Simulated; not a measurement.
# Racah parameters and Slater integrals of the screened Co d interactions in a cubic NaCoCl₃ model cell

A lattice model of a transition-metal compound needs the Coulomb interactions within the d shell. Constrained RPA delivers them element by element, whereas many model codes accept only three numbers and generate the rest as if the atom were spherical. We ask whether this is justified for Co in NaCoCl₃, taken as an ideal cubic perovskite without spin polarisation. The cell is a model and not necessarily a known phase.

## From the interaction to three integrals

For real orbitals the direct and exchange elements are

$$U_{m,m'}=\iint \phi_m^2(1)\,W(1,2)\,\phi_{m'}^2(2),\qquad J_{m,m'}=\iint \phi_m\phi_{m'}(1)\,W(1,2)\,\phi_m\phi_{m'}(2).$$

Two approximations define the spherical atom. All five orbitals share one radial function $R(r)$, and $W$ depends only on $r_1$, $r_2$ and the angle $\gamma$ between the position vectors:

$$W=\sum_k w_k(r_1,r_2)\,P_k(\cos\gamma),\qquad F^k=\iint R^2(r_1)R^2(r_2)\,w_k\,r_1^2r_2^2\,dr_1dr_2 .$$

For the bare interaction, $w_k=(e^2/4\pi\varepsilon_0)\,r_<^k/r_>^{k+1}$.

On the unit sphere the orbitals are $\sqrt{15/4\pi}\,p_m$, with $p_m=xy,\ xz,\ yz,\ (x^2-y^2)/2,\ (3z^2-r^2)/(2\sqrt3)$. Let $g=p_mp_{m'}$, let $g_k$ be its part of angular degree $k$, and let $\langle\ \rangle$ be the average over the sphere. The addition theorem then gives

$$J_{m,m'}=\sum_k\frac{225}{2k+1}\,\langle g_k^2\rangle F^k .$$

A product of two d functions is even and of degree four, so only $k=0,2,4$ occur.

## Exchange elements

For two different orbitals $g_0=0$ by orthogonality, and $g=g_4+r^2g_2$. Since $\nabla^2 g_4=0$ and $\nabla^2(r^2g_2)=14g_2$, we have $g_2=\nabla^2g/14$. The averages follow from

$$\langle x^{2a}y^{2b}z^{2c}\rangle=\frac{(2a-1)!!\,(2b-1)!!\,(2c-1)!!}{(2a+2b+2c+1)!!},\qquad (-1)!!=1.$$

For $xy$ and $xz$, for example, $\langle g^2\rangle=\langle x^4y^2z^2\rangle=3/945=1/315$. The same value results for every pair. Writing $\langle g_2^2\rangle=n/2205$ leaves $\langle g_4^2\rangle=(7-n)/2205$, and therefore

$$J=\frac{n}{49}F^2+\frac{5(7-n)}{441}F^4=nB+C,$$

$$B=\frac{F^2}{49}-\frac{5F^4}{441},\qquad C=\frac{35F^4}{441}.$$

| Pair | $g_2$ | $n$ |
|---|---|---|
| $x^2-y^2,\ xy$ | $0$ | 0 |
| $z^2,\ xz$ | $xz/(7\sqrt3)$ | 1 |
| $xy,\ xz$ | $yz/7$ | 3 |
| $x^2-y^2,\ xz$ | $xz/7$ | 3 |
| $z^2,\ xy$ | $-2xy/(7\sqrt3)$ | 4 |
| $z^2,\ x^2-y^2$ | $-(x^2-y^2)/(7\sqrt3)$ | 4 |

The remaining pairs follow by exchanging axes. Kanamori's exchange for the t₂g shell is thus $3B+C$.

## Direct elements

For $xy$ with itself, $g=x^2y^2$ has $g_0=1/15$, $g_2=(r^2-3z^2)/21$ and $\langle g^2\rangle=1/105$. Hence $\langle g_2^2\rangle=4/2205$ and $\langle g_4^2\rangle=1/105-1/225-4/2205=36/11025$, so that

$$U_{m,m}=F^0+\frac{4}{49}F^2+\frac{36}{441}F^4=A+4B+3C,\qquad A=F^0-\frac{F^4}{9}.$$

This holds for every real d orbital. Such an orbital corresponds to a traceless symmetric 3×3 matrix $Q$, and its self-interaction is a rotational invariant of fourth degree in $Q$. The only one is $(\mathrm{tr}\,Q^2)^2$, which normalisation fixes.

The combinations $(\phi_m\pm\phi_{m'})/\sqrt2$ therefore have the same self-interaction. Averaging over the two signs gives

$$U_{m,m}=\tfrac14\left(2U_{m,m}+2U_{m,m'}+4J_{m,m'}\right)\ \Rightarrow\ U_{m,m'}=U_{m,m}-2J_{m,m'} .$$

Over the ten pairs the values of $n$ sum to 25, so the mean exchange is $\bar J=\tfrac52B+C$. The Slater-averaged Hund coupling is

$$J_S=\frac{F^2+F^4}{14}=\frac72B+\frac75C=\frac75\bar J .$$

## Numbers for the Co shell

The inputs come from constrained RPA for a model that keeps the Co d and the anion p states.

| quantity | symbol | value | unit | origin |
| --- | --- | --- | --- | --- |
| exchange element between x²−y² and xy | $J_{x^2-y^2,xy}$ | 0.454 | eV | computed [1] |
| exchange element between z² and xy | $J_{z^2,xy}$ | 0.830 | eV | computed [1] |
| direct element within one t₂g orbital | $U_{xy,xy}$ | 8.080 | eV | computed [1] |
| bare direct element within a t₂g orbital, a measure of its compactness | $V_{xy,xy}$ | 23.73 | eV | computed [1] |
| the same within an e_g orbital | $V_{z^2,z^2}$ | 24.41 | eV | computed [1] |

[1] Computed: unnamed code, constrained RPA on PBE, plane waves, PAW.

The first exchange element is $C$ itself, $C=J_{x^2-y^2,xy}=0.454$ eV. The second then gives

$$B=\frac{J_{z^2,xy}-J_{x^2-y^2,xy}}{4}=\frac{0.830-0.454}{4}=0.0940\ \text{eV},$$

and the direct element gives

$$A=U_{xy,xy}-4B-3C=8.080-4\times0.0940-3\times0.454=6.342\ \text{eV}.$$

Inverting the definitions of $A$, $B$ and $C$ yields the Slater integrals:

$$F^4=\frac{441\,C}{35}=\frac{441\times0.454}{35}=5.72\ \text{eV},$$

$$F^2=49B+7C=49\times0.0940+7\times0.454=7.78\ \text{eV},$$

$$F^0=A+\frac{F^4}{9}=6.342+\frac{5.72}{9}=6.98\ \text{eV},$$

$$\frac{F^4}{F^2}=\frac{5.72}{7.78}=0.735.$$

The elements not used as input are predicted to be

$$J_{xy,xz}=3B+C=3\times0.0940+0.454=0.736\ \text{eV},$$

$$J_{z^2,x^2-y^2}=4B+C=4\times0.0940+0.454=0.830\ \text{eV},$$

$$U'_{xy,xz}=U_{xy,xy}-2J_{xy,xz}=8.080-2\times0.736=6.608\ \text{eV},$$

$$U_{z^2,z^2}=A+4B+3C=6.342+4\times0.0940+3\times0.454=8.080\ \text{eV}.$$

The last line returns the t₂g input, as sphericity demands. Finally,

$$J_S=\frac{F^2+F^4}{14}=\frac{7.78+5.72}{14}=0.964\ \text{eV}.$$

This is larger than the t₂g exchange of 0.736 eV although both describe the same shell; a model code must be given the $J$ that its Hamiltonian defines.

| step | symbol | value | unit |
| --- | --- | --- | --- |
| Racah C | $C$ | 0.454 | eV |
| Racah B | $B$ | 0.0940 | eV |
| Racah A | $A$ | 6.342 | eV |
| Slater integral F⁴ | $F^4$ | 5.72 | eV |
| Slater integral F² | $F^2$ | 7.78 | eV |
| Slater integral F⁰ | $F^0$ | 6.98 | eV |
| ratio F⁴/F² | $F^4/F^2$ | 0.735 | – |
| predicted exchange between two t₂g orbitals | $J_{xy,xz}$ | 0.736 | eV |
| predicted exchange between the two e_g orbitals | $J_{z^2,x^2-y^2}$ | 0.830 | eV |
| predicted direct element between two t₂g orbitals | $U'_{xy,xz}$ | 6.608 | eV |
| predicted direct element within an e_g orbital | $U_{z^2,z^2}$ | 8.080 | eV |
| Slater-averaged Hund coupling | $J_S$ | 0.964 | eV |

| quantity | this estimate | held against | unit | estimate less reference |
| --- | --- | --- | --- | --- |
| exchange between t₂g orbitals | 0.736 | 0.709 (a) | eV | +0.027 (+3.8 %) |
| exchange between e_g orbitals | 0.830 | 0.847 (a) | eV | −0.017 (−2.0 %) |
| direct element between t₂g orbitals | 6.608 | 6.679 (a) | eV | −0.071 (−1.1 %) |
| direct element within an e_g orbital | 8.080 | 8.465 (a) | eV | −0.38 (−4.5 %) |

(a) Full calculation, as in [1].

## How spherical is the shell?

The references come from the same constrained RPA calculation as the inputs, so the comparison tests the spherical relations and not the accuracy of the method. The relations hold to a few per cent. The largest failure in energy is the direct element within an e_g orbital, which the spherical form puts almost 0.4 eV too low. That is several times $B$, and a model with one common $U$ loses this difference between the subshells.

The bare elements show where it begins. They contain no screening, yet the e_g value exceeds the t₂g value by 0.68 eV, or about 3 %. If both kinds of orbital have the pure d angular form, they therefore do not share one radial function, and the e_g orbitals are the more compact. This is the reverse of what their stronger mixing with the anions would suggest; the anion p states have orbitals of their own in this model, which can take up that mixing.

Two simple limits show how much of the bare difference should survive screening. If screening reduced both elements by the same factor, to about a third, some 0.2 eV would remain. If it came only from distant charge and lowered both by the same energy, the full 0.68 eV would remain. The computed difference lies between these limits, so compactness can account for its sign and size.

The exchange misses have the signs expected from the same cause. Both exchange inputs couple an e_g to a t₂g orbital, and cubic symmetry alone ties all such mixed elements to these two. The predictions thus carry mixed values over to pairs within one subshell: too high for t₂g, too low for e_g. Stretching $R$ by a factor $s$ divides every bare $F^k$ by $s$, so a 3 % difference between the subshells puts the mixed elements roughly 1.5 % from either side. This covers most of the e_g miss but less than half of the t₂g miss. The rest may come from angular distortion of the orbitals, or from a screened interaction that in a crystal depends on more than the distance between two points; these data do not separate the two.

The direct element between t₂g orbitals adds little new. Twice the exchange error, about 0.05 eV, makes up most of its miss of 0.071 eV, so $U'=U-2J$ itself holds within the t₂g shell to about 0.02 eV.

The ratio $F^4/F^2$ lies above the value of roughly 0.6 usually assumed for 3d atoms. Fixing $B$ from the t₂g exchange instead would lower $B$ by about 10 % and raise the ratio further; fixing it from the e_g exchange would lower the ratio by only about 3 %. The excess is therefore not an accident of which elements were chosen to fix $B$. The full calculation shows where it comes from: its bare elements give a ratio of about 0.6, and screening reduces the quadrupole part $F^2$ clearly more than $F^4$.

Measured cost of this study's runs, whether or not they are used above (PBE, NaCoCl3, 5 atoms, cutoff 420 eV), all on 4 threads of Arm Neoverse V2, shared host:

| run | k-mesh | screening k-mesh | wall time |
| --- | --- | --- | --- |
| cell relaxation | 4×4×4 | – | 4.5 s |
| SCF and constrained RPA | 6×6×6 | 4×4×4 | 4.1 min |
